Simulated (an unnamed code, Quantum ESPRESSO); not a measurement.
**ZnSe (111), zinc blende: biaxial strain and the free axis**

A thin film takes the in-plane lattice of its substrate and is free along the normal. How do the free axis and the stress follow the misfit? The strained cell has c along the film normal; unstrained it is a = 3.9833 Å, b = 3.9833 Å, c = 9.7571 Å, α = 90.00°, β = 90.00°, γ = 120.00°, with 6 atoms.

Calculated with the unnamed code, PBEsol, PAW files of the set soft_1, cutoff 600 eV, Fermi–Dirac smearing 0.02 eV, k-mesh 8×8×3, no spin polarisation, no spin-orbit coupling.

Relaxed positions at 0 %:

```
atom       x       y       z
  Se  0.0000  0.0000  0.7500
  Se  0.3333  0.6667  0.0833
  Se  0.6667  0.3333  0.4167
  Zn  0.0000  0.0000  0.0000
  Zn  0.3333  0.6667  0.3333
  Zn  0.6667  0.3333  0.6667
```

```csv
ε∥ (%),a (Å),c (Å),ε⊥ (%),"σ (GPa, tension positive)"
−3,3.8638,9.9559,2.037,−4.29
−2,3.9037,9.8887,1.348,−2.80
−1,3.9435,9.8219,0.664,−1.37
0,3.9833,9.7571,0.000,−0.01
2,4.0630,9.6336,−1.266,2.46
3,4.1028,9.5729,−1.888,3.57
```

**Question.** A film of this kind shows the reflection with d = c/9 at 2θ = 91.304° (Cu Kα1, λ = 1.5406 Å). What are its in-plane strain and stress?

Least squares with y = y0 + y1 ε + y2 ε² (ε in %) gives ε⊥ = 0.004 + (−0.6539) ε + (0.0081) ε² and σ = −0.02 + (1.312) ε + (−0.038) ε² GPa. The linear terms put the ratio of free to applied strain at −0.654 and the biaxial modulus at 131 GPa.

Bragg's law gives c = 9λ/(2 sin θ) = 9.6946 Å, so ε⊥ = −0.641 %. Solving the quadratic for the root near zero gives ε∥ = 1.00 % and σ = 1.26 GPa. The run was made at +1 % and its stress is 1.27 GPa.

The negative ε² term means that the crystal stiffens in compression and softens in tension.

The same fit over all rows at other levels or in other programs gives the strain ratio = −0.664 with PBEsol (Quantum ESPRESSO, GBRV).

Measured cost of this study's runs, whether or not they are used above (PBEsol, ZnSe), on shared hosts:

| program | run | atoms | k-mesh | cutoff | hardware | runs | wall time |
| --- | --- | --- | --- | --- | --- | --- | --- |
| unnamed code | cell relaxation | 2 | 9×9×9 | 600 eV | 4 threads of Arm Neoverse V2 | 1 | 4.4 s |
| unnamed code | cell relaxation and bands | 6 | 8×8×3 | 600 eV | 4 threads of Arm Neoverse V2 | 7 | 26 to 44 s each |

[Logs are printed without paths, hosts, clocks, repeated set-up lines and the standing remarks that a program may print on its own settings, such as how far it seeks lower states.]

[This study's Quantum ESPRESSO runs used version 7.5.]
